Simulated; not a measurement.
# NbC/BP/NbC: conductance against the thickness of the layer, part 3 of 6

Wanted: T(E), the conductance and its decay constant for NbC/BP/NbC. Both electrodes are NbC rock salt(111); the barrier is BP zinc blende(111) (whole bilayers). In the first transport cell, after relaxation, the nearest pair of electrode and barrier is Nb–P at 2.91 Å, at a slant, at the lower face and Nb–B at 2.62 Å, at a slant, at the upper one. All share a net of side 3.182 Å, which strains the lower electrode by +0.0 % and the barrier by -1.1 %, against typed lattice constants near PBE's. The first steps treat the bulk electrodes alone.

PBE DFT, plane waves, PAW files (the session's first sound run).

So far. Step 3 (Relaxing the interfaces): The largest force component on a free atom ends at 0.0019 eV/Å. The work functions of the outer faces are 6.71 and 6.70 eV.

## 4. Transmission over a wide range of energy

This step: PBE DFT, plane waves, PAW files; ballistic transmission by layer matching between semi-infinite leads.

System of this step: NbC/BP/NbC. The cell holds 36 atoms: 16 Nb, 14 C, 3 P and 3 B. Its edges and angles: a = 3.182 Å, b = 3.182 Å, c = 59.902 Å, α = 90.0°, β = 90.0°, γ = 120.0°. Regions: left electrode, 15 atoms (8 Nb and 7 C); barrier, 6 atoms (3 P and 3 B); right electrode, 15 atoms (8 Nb and 7 C). Vacuum lies along c.

The relaxed core is set between ideal electrode layers (this cell holds 6 atomic planes between the electrodes; where that differs from the relaxed slab, whole periods were copied in or cut out without a new relaxation), which the solver continues as semi-infinite leads. A wide energy window on a coarse mesh (12×12) shows where the Fermi level lies against the barrier's bands; the projected density of states shows how far the metals' states reach in.

Contents of input.yaml:

```yaml
crystal:
  lattice:
    - [3.182, 0.0, 0.0]
    - [-1.591, 2.7556928348, 0.0]
    - [0.0, 0.0, 59.9021979385]
  atoms:
    - { symbol: Nb, position: [0.33333333, 0.66666667, 0.1168571478] }
    - { symbol: C, position: [0.66666667, 0.33333333, 0.1384187235] }
    - { symbol: Nb, position: [0.0, 0.0, 0.1599802991] }
    - { symbol: C, position: [0.33333333, 0.66666667, 0.1815418747] }
    - { symbol: Nb, position: [0.66666667, 0.33333333, 0.2031034504] }
    - { symbol: C, position: [0.0, 0.0, 0.224665026] }
    - { symbol: Nb, position: [0.33333333, 0.66666667, 0.2462266016] }
    - { symbol: C, position: [0.66666667, 0.33333333, 0.2677881773] }
    - { symbol: Nb, position: [0.0, 0.0, 0.2893497529] }
    - { symbol: C, position: [0.33333333, 0.66666667, 0.3109113285] }
    - { symbol: Nb, position: [0.66666667, 0.33333333, 0.3324729042] }
    - { symbol: C, position: [0.0, 0.0, 0.3540344798] }
    - { symbol: Nb, position: [0.33333333, 0.66666667, 0.3755960554] }
    - { symbol: C, position: [0.66666667, 0.33333333, 0.3971576311] }
    - { symbol: Nb, position: [0.0, 0.0, 0.4145152701] }
    - { symbol: P, position: [0.33333333, 0.66666667, 0.4522536377] }
    - { symbol: B, position: [0.66666667, 0.33333333, 0.464555997] }
    - { symbol: P, position: [0.66666667, 0.33333333, 0.4976024531] }
    - { symbol: B, position: [0.0, 0.0, 0.5084498461] }
    - { symbol: P, position: [0.0, 0.0, 0.5417618448] }
    - { symbol: B, position: [0.33333333, 0.66666667, 0.553426217] }
    - { symbol: Nb, position: [0.66666667, 0.33333333, 0.5847010773] }
    - { symbol: C, position: [0.0, 0.0, 0.6028423689] }
    - { symbol: Nb, position: [0.33333333, 0.66666667, 0.6244039446] }
    - { symbol: C, position: [0.66666667, 0.33333333, 0.6459655202] }
    - { symbol: Nb, position: [0.0, 0.0, 0.6675270958] }
    - { symbol: C, position: [0.33333333, 0.66666667, 0.6890886715] }
    - { symbol: Nb, position: [0.66666667, 0.33333333, 0.7106502471] }
    - { symbol: C, position: [0.0, 0.0, 0.7322118227] }
    - { symbol: Nb, position: [0.33333333, 0.66666667, 0.7537733984] }
    - { symbol: C, position: [0.66666667, 0.33333333, 0.775334974] }
    - { symbol: Nb, position: [0.0, 0.0, 0.7968965496] }
    - { symbol: C, position: [0.33333333, 0.66666667, 0.8184581253] }
    - { symbol: Nb, position: [0.66666667, 0.33333333, 0.8400197009] }
    - { symbol: C, position: [0.0, 0.0, 0.8615812765] }
    - { symbol: Nb, position: [0.33333333, 0.66666667, 0.8831428522] }
kpoints:
  mp_grid: { grid: [12, 12, 1] }
scf:
  occupations: { method: fermi_dirac, width: 0.1 }
  max_iter: 150
hamiltonian:
  xc: pbe
output:
  transmission:
    kmesh: [12, 12]
    e_range: [-2, 3]
    de: 0.1
    leads: [[6, 8], [28, 30]]
  dos: { projected: true, e_range: [-6, 5], de: 0.05 }
  write_potential: true
  write_density: true
  volumetric_format: npy
  elf: true
```

Run with:

```
$ dft run input.yaml --threads 4 --pin off --max-ram 10240MiB --backend cpu --events-out ev --progress --plain --runs-dir out
```

Numbers of over 12 decimals in the logs are rounded to 6 here.

The log of the run:

```text
[...]
Crystal: 36 atoms, lattice volume = 525.259 Å³
Basis set: ecut = 420 eV, 10317 PW (Γ)
Bands: 180, of which v1, the nominal top of the filled ones, is band 144 counted from 1 (143 counted from 0)
Symmetry: 6 space group operations
[...]
k-points: 19 of 144 (time reversal used)
[...]
SCF iter   1: F=—  HF=-79099.939434 eV  |F-HF|=—  |Δ(HF+E_count)|=         —  Δρ=8.71e-3  dr2=2.03e1  ethr=1.77e-3  ⟨swp⟩=8.0  Hψ=16562  notcnv=0
[...]
SCF iter  10: F=-79099.715324 eV  HF=-79099.715324 eV  |F-HF|=5.21e-9  |Δ(HF+E_count)|=   2.04e-9  Δρ=5.22e-7  dr2=6.44e-9  ethr=3.47e-11  ⟨swp⟩=9.3  Hψ=9015  notcnv=0
SCF 1 converged in 10 iterations: F = -79099.715324 eV  dr2 = 6.44e-9
[...]
transmission: 101 of 1007 steps passed
transmission: 203 of 1007 steps passed
[...]
transmission: 1007 of 1007 steps passed
WARN: The output density's exchange-correlation potential varies sharply where the density is thin. Do not read a vacuum level from v_tot or v_xc, or from such a field of the output density. On a cell that repeats whose density bears no net charge and no dipole along the vacuum's axis use v_es (v_loc + v_h of the components); under efield.dipole_correction with no amplitude use v_es + v_field, which holds any externa [...]
SCF converged after 10 iterations
Free energy (F): -79099.715324 eV
[...]
Internal energy: -79099.228519 eV  (E = F + TS)
E sigma→0 (E₀):  -79099.471922 eV
Entropy (-TS):   -0.486805 eV (-13.522 meV/atom)
Fermi energy:    12.880939 eV
[...]
--- Band table (eV; the first three rows and the last of 19) ---
  k-point 0: bands = [... 140 lower, 12.2445, 12.2445, 12.4129, 12.4129, 12.4342, 12.4342, 12.4483, 12.4494, ... 32 higher]
  k-point 1: bands = [... 140 lower, 12.2142, 12.2378, 12.2913, 12.3231, 12.3819, 12.5119, 12.7094, 12.7098, ... 32 higher]
  k-point 2: bands = [... 140 lower, 12.1105, 12.2992, 12.3093, 12.4584, 12.5671, 12.5830, 12.6075, 12.6805, ... 32 higher]
  k-point 18: bands = [... 140 lower, 13.3472, 13.4276, 13.5558, 13.6761, 13.6959, 13.6979, 13.7318, 13.7577, ... 32 higher]
--- Transmission ---
  basis      : 85 plane waves across, 53 finite elements along
  points     : 19, standing for a mesh of 12 x 12
  energies   : 51 from -2.000000 to 3.000000 eV about the Fermi level, 0.100000 eV apart; the leads are filled to 0.000000 eV, and channels, transmission and decay are at 0.000000 eV
  crystal 0  : Nb1C1, at the sites [6, 8], period 2.5832 Å, over 18.08 Å; its Hamiltonian steps by up to 29.0 meV: too much for a lead, lay more layers or, if its atoms are ordered, name the step of that order
    offset         : up to 0.0000 Å between an atom of the period and one for which it stands
    channels       : 1.333333e0 a spin
    conductance    : none, the energies end too early or step too widely for 300 K: set another output.transmission.e_range or a lower de, or, where they end at an eighth of basis.ecutwfc, a higher one
    slowest decay  : 0.3213 /Å at (0.3333, 0.3333)
[...]
channels       : 1.333333e0 a spin
[...]
slowest decay  : 0.3215 /Å at (0.3333, 0.3333)
  junction   : crystal 0 to crystal 1, 17.22 to 42.45 Å
    transmission   : 1.203137e-1 a spin
[...]
```

The job ended after 5 min (4 threads of Arm Neoverse N1, shared host; peak memory 3.3 GiB).

This step gave:

* free energy: -79099.7153 eV
* Fermi energy: 12.88 eV
* level to which the leads are filled: 0 eV from the Fermi level
* transmission at the Fermi level (a spin, zone mean): 0.1203
* channels of the lower lead: 1.333
* channels of the upper lead: 1.333
* potential step in the lower lead: 29 meV
* potential step in the upper lead: 38.4 meV

One spin. The transmission, zone mean by energy, zero at the Fermi level:

| energy (eV) | transmission, zone mean |
| --- | --- |
| -2.00 | 0.0523 |
| -1.80 | 0.00299 |
| -1.50 | 0.0641 |
| -1.30 | 0.0305 |
| -1.00 | 0.0901 |
| -0.80 | 0.116 |
| -0.60 | 0.0978 |
| -0.40 | 0.145 |
| -0.30 | 0.123 |
| -0.10 | 0.133 |
| 0.00 | 0.120 |
| 0.10 | 0.133 |
| 0.40 | 0.159 |
| 0.60 | 0.0620 |
| 0.90 | 0.120 |
| 1.10 | 0.184 |
| 1.30 | 0.0808 |
| 1.60 | 0.186 |
| 1.80 | 0.263 |
| 2.00 | 0.348 |
| 2.10 | 0.401 |
| 2.30 | 0.355 |
| 2.50 | 0.303 |
| 2.80 | 0.364 |
| 3.00 | 0.401 |

One spin. Table of open channels, zone mean by energy, zero at the Fermi level:

| energy (eV) | lower lead | upper lead |
| --- | --- | --- |
| -2.00 | 0.417 | 0.417 |
| -1.80 | 0.292 | 0.292 |
| -1.50 | 0.5 | 0.5 |
| -1.30 | 0.569 | 0.569 |
| -1.00 | 0.938 | 0.938 |
| -0.80 | 0.965 | 0.965 |
| -0.60 | 1.09 | 1.09 |
| -0.30 | 1.13 | 1.13 |
| -0.10 | 1.25 | 1.25 |
| 0.00 | 1.33 | 1.33 |
| 0.10 | 1.42 | 1.42 |
| 0.40 | 1.39 | 1.39 |
| 0.60 | 1.39 | 1.39 |
| 0.90 | 1.81 | 1.81 |
| 1.10 | 1.76 | 1.76 |
| 1.30 | 1.89 | 1.89 |
| 1.60 | 1.81 | 1.81 |
| 1.80 | 2.26 | 2.26 |
| 2.00 | 2.37 | 2.37 |
| 2.30 | 1.98 | 1.98 |
| 2.50 | 1.73 | 1.65 |
| 2.80 | 1.19 | 1.23 |
| 3.00 | 1.35 | 1.35 |

Transmission over k1 and k2. At 0.0000 eV from the Fermi level.

Values, 12 rows by 12 columns:
```
0.017 0.052 0.230 0.068 0.068 0.230 0.052 0.017 0.001 0.088 0.088 0.001
0.032 0.230 0.330 0.089 0.191 0.089 0.330 0.230 0.032 0.088 0.000 0.088
0.038 0.068 0.089 0.057 0.139 0.139 0.057 0.089 0.068 0.038 0.088 0.088
0.032 0.068 0.191 0.139 0.157 0.506 0.157 0.139 0.191 0.068 0.032 0.001
0.017 0.230 0.089 0.139 0.506 0.231 0.231 0.506 0.139 0.089 0.230 0.017
0.002 0.052 0.330 0.057 0.157 0.231 0.001 0.231 0.157 0.057 0.330 0.052
0.017 0.017 0.230 0.089 0.139 0.506 0.231 0.231 0.506 0.139 0.089 0.230
0.032 0.001 0.032 0.068 0.191 0.139 0.157 0.506 0.157 0.139 0.191 0.068
0.038 0.088 0.088 0.038 0.068 0.089 0.057 0.139 0.139 0.057 0.089 0.068
0.032 0.088 0.000 0.088 0.032 0.230 0.330 0.089 0.191 0.089 0.330 0.230
0.017 0.001 0.088 0.088 0.001 0.017 0.052 0.230 0.068 0.068 0.230 0.052
0.002 0.017 0.032 0.038 0.032 0.017 0.002 0.017 0.032 0.038 0.032 0.017
```
Columns: k1 (b1) from -0.5 to 0.417; rows upwards: k2 (b2) from -0.5 to 0.417.

Open channels of the lower lead over k1 and k2. At 0.0000 eV from the Fermi level.

Ten even steps from '0' (0.00) to '9' (3.00):
```
333663333333
333636333303
666333366633
363366633633
336366663633
333366966333
333636666363
333633666336
633666333366
330333363633
333333336633
333633333633
```
Columns: k1 (b1) from -0.5 to 0.417; rows upwards: k2 (b2) from -0.5 to 0.417.

Projected DOS an atom over height of the atomic layer and energy from the Fermi level. Layers: Nb C Nb C Nb C Nb C Nb C Nb C Nb C Nb P B P B P B Nb C Nb C Nb C Nb C Nb C Nb C Nb C Nb; projections on atoms miss part of the total, and the computed bands can run out at the top of the range; a column is the mean of 3 neighbouring layers, the last of those left over.

Ten even steps from '_' (0.06 states/eV) to '@' (1.96 states/eV), each cell a mean:
```
++::==::--____==::==::++
==::--::::____::::--..--
::::::::::____::..--::::
::........____::......::
::..::..::____::..::..::
--....__::____........--
--__....::____......__--
--__......____........--
::______..____..______::
..........____..____....
__________....__________
__________....__________
______....::::..________
..........::............
--::::::..::......::::--
==::------....::--::::==
****######::::**####****
++@@@@@@##::::##@@@@@@++
--====--++::::++--======
::::::::::::::--::::::::
..::................::..
..::::::::..::::::::::..
```
Columns: height of the atomic layer (Å) from 8.29 to 51.6 (not evenly spaced); rows upwards: energy from the Fermi level (eV) from -6 to 1.7.

ELF in the ca plane at fractional y = 0.000, with atoms of Nb and C and B and P within 0.2 Å of it. It is the smooth field of the valence electrons, not physical close to the nuclei.

Ten even steps from '0' (0.01) to '9' (0.93), each cell a mean:
```
12685377422226757511100000025412798203531135
11367874212323676212334310137876567678742112
11124531112453221135678752247886323678642112
23311212332476422246799974455664101355553233
22212321222465321246789863356775101466553123
11136753112442343123466531247886445788742111
12477686312225777411112100026754788446632124
13684067522127527621000000024201798101431136
```
Columns run along c (16.0 Å, from fractional 0.32 to 0.59 of the cell), rows up along a (3.2 Å). Atoms in or near the plane, at fractional coordinates: C at (0.35, 0.00), Nb at (0.41, 0.00), B at (0.51, 0.00), P at (0.54, 0.00).

Electrostatic potential energy in the ca plane at fractional y = 0.000, with atoms of Nb and C and B and P within 0.2 Å of it. With pseudopotentials it is smooth inside the atoms' cores, unlike the true potential.

Ten even steps from '0' (-55 eV) to '9' (15 eV), each cell a mean:
```
99999973258720048999995127999998400048999997
99999998789865589999998788999999743479999999
99999989999999999998888998878999988899998788
89999888999999999987678998767899999999987678
89999888999999999998778998777899999999987778
99999998999987889999888999888999866789998889
99999985479842269999997458999998610158999998
99999961038610038999994006999998300038999996
```
Columns run along c (16.0 Å, from fractional 0.46 to 0.73 of the cell; values clipped at the 3rd and 97th percentile), rows up along a (3.2 Å). Atoms in or near the plane, at fractional coordinates: B at (0.51, 0.00), P at (0.54, 0.00), C at (0.60, 0.00), Nb at (0.67, 0.00).

Valence density in the ca plane at fractional y = 0.000, with atoms of Nb and C and B and P within 0.2 Å of it. It is the smooth field of the valence electrons, not physical close to the nuclei.

Ten steps, logarithmic in the rise over the least value, from '0' (0.0 e/Å³) to '9' (5.0 e/Å³), each cell a mean:
```
23467775432358999742111100024555555435532234
33456654333346787532333221124555444555432234
44444444444444444323445432234544223444433345
56543334555554432233456543334443111234433456
55543334554454433223455543334443212344433455
34445554444445665323344332234554334455433334
23456765333347998632222210124555555555532234
23467775422358999742111000024545566414532234
```
Columns run along c (16.0 Å, from fractional 0.32 to 0.59 of the cell), rows up along a (3.2 Å). Atoms in or near the plane, at fractional coordinates: C at (0.35, 0.00), Nb at (0.41, 0.00), B at (0.51, 0.00), P at (0.54, 0.00).

At the Fermi level the transmission is 0.12, as a zone mean for one spin on this coarse mesh. At the Fermi level the layers of this cell's barrier hold from 0.078 to 0.20 states an eV and atom: none is empty there, through tails of the electrodes' states or through bands of its own. In the worse lead the potential repeats within 38 meV, which the program flags as too much for a lead, so G carries that doubt.

(Continued in part 4 of 6.)

[Logs are printed without paths, hosts, clocks, repeated set-up lines and the standing remarks that a program may print on its own settings, such as how far it seeks lower states.]

[Hosts, paths, dates, database ids (printed as entryN), source tags and the programs' standing remarks are cut or masked in the printed files.]
